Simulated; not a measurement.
# SiTe2 monolayer (2H): phonon inputs changed, part 2 of 2

Wanted: the effect of changed and faulty phonon settings on SiTe2 monolayer (2H).

DFT PBEsol, scalar-relativistic, plane waves, PAW; PAW set soft_1.

So far, highest frequency on the path or at a solved wavevector (cm⁻¹): step 3 (response at finite wavevector) 258.

### 6. Test: listed wavevectors

The change under test: listed wavevectors. Wavevectors can be solved one by one, with no interpolation.

Contents of input.yaml:

```yaml
crystal:
  lattice:
    - [3.5097188352, 0.0, 0.0]
    - [-1.7548594176, 3.0395056715, 0.0]
    - [0.0, 0.0, 31.0]
  atoms:
    - { symbol: Si, position: [0.3333333333, 0.6666666667, 0.3225806452] }
    - { symbol: Te, position: [0.6666666667, 0.3333333333, 0.3837394854] }
    - { symbol: Te, position: [0.6666666667, 0.3333333333, 0.2614218049] }
  periodic: [true, true, false]
kpoints:
  mp_grid: { grid: [18, 18, 1] }
hamiltonian:
  xc: pbesol
  pseudopotentials: { kind: paw, paw: { folder: soft_1 }, xc_functional: pbe }
scf:
  occupations: { method: methfessel_paxton, width: 0.2 }
output:
  eigenvalues: true
phonons:
  method: dfpt
  qpoints: [[0.5, 0, 0], [0.5, 0.5, 0], [0.25, 0, 0]]
```

Command:

```
> dft run input.yaml --threads 4 --pin off --max-ram 16384MiB --backend cpu --events-out ev --progress --plain --runs-dir out
```

Numbers of over 12 decimals in the logs are rounded to 6 here.

The log of the run:

```text
Warning: the 18x18x1 k mesh does not hold 1 of the 3 requested q, among them q = (0.25, 0, 0) of phonons.qpoints (the mesh's divisions times q: (4.5, 0, 0)), which it misses, and the deck smears. If the converged state has partly filled bands (fractional occupations, or a band filled at one k or k + q and empty at another: a metal; a gapped crystal whose smearing reaches a band edge, as Fermi-Dirac does for a gap under about twenty widths; or one whose k mesh leaves the Fermi level beyond a band edge at some k + q) the run will refuse this, after the SCF or at the pair pass of the first q whose k + q partners show such bands. [rest of the remark cut]
Warning: the 18x18x1 k mesh does not hold 1 of the 3 requested q, among them q = (0.25, 0, 0) of phonons.qpoints (the mesh's divisions times q: (4.5, 0, 0)), which it misses. Where each spin channel of the converged state fills one whole number of bands, its own, at every k and k + q (a gapped crystal under scf.occupations.method: fixed, without spin polarisation, is such a state), the run solves such a q all the sam [...]
Warning: crystal.symmetry: narrowed to the stabiliser of the run's FFT grids — unitary ops 12 → 6. A phonons.method: dfpt run fills in the rows of the dynamical matrix that it does not solve by its symmetry operations, which is exact only for operations that map its FFT grids onto themselves: filled in by any other, the frequencies could depend on the order in which like atoms are typed, or, by more than the grids' own error, on where the crystal sits among the grids' points. Excluded: 6 operations. The run can therefore solve more perturbations, solve them on more k-points, or both, and cost more. [rest of the remark cut]
Engine: dft, aarch64-unknown-linux-gnu
Pseudopotentials: kind: paw
Pseudopotential: Si, paw, valence charge 4, recommended cutoff 420 eV (normal), soft_1/Si.paw
Pseudopotential: Te, paw, valence charge 16, recommended cutoff 420 eV (normal), soft_1/Te.paw
Functional definition: PBEsol
  exchange = pbesol_x
  correlation = pbesol_c
Crystal: 3 atoms, lattice volume = 330.702 Å³
Basis set: ecut = 420 eV (smoothed over ±3.0 %; plane waves to 437.0 eV, density to 1747.9 eV), 6723 PW (Γ), exchange–correlation on 48×48×432 points (8 copies of the dense FFT grid, shifted against one another)
Bands: 22, of which v1, the nominal top of the filled ones, is band 18 counted from 1 (17 counted from 0)
Symmetry: 12 space group operations
k-points: 91 of 324 (irreducible under 2 space group operations, time reversal used)
Non-local potential: Si, projectors of the file, l = 0: 2, l = 1: 2, l = 2: 1
Non-local potential: Te, projectors of the file, l = 0: 2, l = 1: 2, l = 2: 2, l = 3: 1
PAW form: soft (Blöchl's): semilocal exchange-correlation on the pseudo side does not see the compensation charge
[...]
SCF iter   4: F=—  HF=-14423.893595 eV  |F-HF|=—  |Δ(HF+E_count)|=   4.29e-3  S|Δr|=    0.00e0  Δρ=2.13e-4  dr2=3.27e-4  ethr=5.74e-5  ⟨swp⟩=3.9  Hψ=4831  notcnv=0  defer=9
SCF iter   5: F=—  HF=-14423.893608 eV  |F-HF|=—  |Δ(HF+E_count)|=   1.28e-5  S|Δr|=    0.00e0  Δρ=5.59e-5  dr2=1.31e-5  ethr=9.07e-7  ⟨swp⟩=3.6  Hψ=4266  notcnv=0  defer=9
SCF iter   6: F=—  HF=-14423.893614 eV  |F-HF|=—  |Δ(HF+E_count)|=   6.56e-6  S|Δr|=    0.00e0  Δρ=6.11e-6  dr2=7.94e-8  ethr=3.65e-8  ⟨swp⟩=3.7  Hψ=4520  notcnv=0  defer=9
SCF iter   7: F=—  HF=-14423.893658 eV  |F-HF|=—  |Δ(HF+E_count)|=   4.38e-5  S|Δr|=    0.00e0  Δρ=9.78e-7  dr2=5.96e-9  ethr=2.21e-10  ⟨swp⟩=3.6  Hψ=4611  notcnv=0  defer=7
SCF iter   8: F=—  HF=-14423.893658 eV  |F-HF|=—  |Δ(HF+E_count)|=   1.79e-8  S|Δr|=    0.00e0  Δρ=1.33e-7  dr2=1.14e-10  ethr=1.65e-11  ⟨swp⟩=3.7  Hψ=4551  notcnv=0  defer=7
SCF iter   9: F=-14423.893658 eV  HF=-14423.893658 eV  |F-HF|=5.09e-11  |Δ(HF+E_count)|=   1.83e-9  S|Δr|=    0.00e0  Δρ=3.05e-8  dr2=3.60e-12  ethr=1.00e-12  ⟨swp⟩=18.1  Hψ=18138  notcnv=0
SCF 1 converged in 9 iterations: F = -14423.893658 eV  dr2 = 3.60e-12
[...]
DFPT response loops at Γ: preconditioner auto → none (partly filled bands, converged f_vac=0.737); β = 0.50; Broyden in place of MSR1
Step failed. What follows is not a result of the run: it is the report of the last solve that finished, which converged after 9 SCF iterations.
Free energy (F): -14423.893658 eV
Harris-Foulkes:  -14423.893658 eV  (|F-HF|=5.09e-11)
Internal energy: -14423.896676 eV  (E = F + TS)
E sigma→0 (E₀):  -14423.894413 eV
Entropy (-TS):   0.003017 eV (1.006 meV/atom)
Fermi energy:    -4.779820 eV
--- Per-component energies (eV) ---
  E_band       = -991.816839
  E_kinetic    = 385.501831
  E_local      = -64900.530998  (includes V_loc(G=0)·N_el)
  E_nonlocal   = 157.512833
  E_hartree    = 32203.852255
  E_xc         = -299.786264
  E_vxc        = -252.498290  (∫ρ·V_xc dr)
  E_paw        = -9681.933281  (= ΣΔE_a)
  E_vpaw       = -789.506971  (= ΣTr[D̂ρ^β])
  E_aug_tail   = 0.000230  (compensation charges beyond the density's cutoff)
  E_ewald      = 27710.705535
  E_core_change = 0.781183  (= ΣΔE_core)
  E_smearing   = 0.003017  (= −TS)
  E_closure    = 0.000000  (closes the sum)
  Σ components = -14423.893658   (vs F -14423.893658, Δ=0.00e0)
--- Band table (eV; the first three rows and the last of 91) ---
  k-point 0: bands = [... 14 lower, -4.0915, -4.0915, -3.5170, -2.8942, -2.8942, -1.0662, -1.0662, -0.7246]
  k-point 1: bands = [... 14 lower, -4.6976, -4.2234, -3.3034, -3.2639, -2.9831, -1.2322 (-1.2318°), -0.9448, -0.6326]
  k-point 2: bands = [... 14 lower, -5.7311, -4.5475, -4.2248, -3.2209, -3.0869, -1.6344 (-1.6341°), -0.6767, -0.4519]
  k-point 90: bands = [... 14 lower, -8.9712, -8.6429, -7.1115, -5.7303, -4.9711, -2.9787, -0.8828, -0.2245]
  ° read free of the cell's end (the report's vacuum.weakly_bound_levels)
End of that report.
Error: the 18x18x1 k mesh cannot serve 1 of the 3 requested q, among them q = (0.25, 0, 0) of phonons.qpoints (the mesh's divisions times q: (4.5, 0, 0)), which it misses, and this state has partly filled bands (fractional occupations, or a band filled at one k or k + q and empty at another: a metal; a gapped crystal whose smearing reaches a band edge, as Fermi-Dirac does for a gap under about twenty widths; or one w [...]
```

Elapsed: 32 s, on 4 threads of Arm Neoverse V1, shared host; peak memory 1.6 GiB.

The run ended with an error after its SCF cycle had converged; no result of it is taken.

The program's message: “the 18x18x1 k mesh cannot serve 1 of the 3 requested q, among them q = (0.25, 0, 0) of phonons.qpoints (the mesh's divisions times q: (4.5, 0, 0)), which it misses, and this state has partly filled ba …”

### 7. Summary of results

| Property | Result |
| --- | --- |
| highest optical mode at the zone centre (no LO-TO term), base | 194 cm⁻¹ |
| lowest optical zone-centre mode, base | 62.0 cm⁻¹ |
| highest optical mode at the zone centre (no LO-TO term), symmetry off | 194 cm⁻¹ |
| lowest optical zone-centre mode, symmetry off | 62.0 cm⁻¹ |

What this shows: With Raman by displacements the run was refused at the start: Raman tensors asked of finite displacements. With symmetry off the modes at Γ move by less than 0.1 cm⁻¹. With listed wavevectors the run ended with an error. The base run itself has imaginary modes: it ran to its end, but the structure is not a minimum. With no gap, or one that is small against the smearing, the frequencies hang on the k mesh and the smearing, most of all near Kohn anomalies. In a sheet or slab the interpolated bending branch near Γ is rough, since the rotational sum rule isn't imposed. Spin-orbit coupling is left out, which can matter for the heavy elements here. The PAW files were made for PBE and serve the other functionals too. A phonon run warned that its eigensolver left some bands unconverged in a pass. The starting cell was built on a prototype and not taken from a measurement. These are harmonic frequencies at zero temperature: anharmonic shifts, linewidths and thermal expansion are left out.

[Logs are printed without paths, hosts, clocks, repeated set-up lines and the standing remarks that a program may print on its own settings, such as how far it seeks lower states.]

[Hosts, paths, dates, database ids (printed as entryN), source tags and the programs' standing remarks are cut or masked in the printed files.]
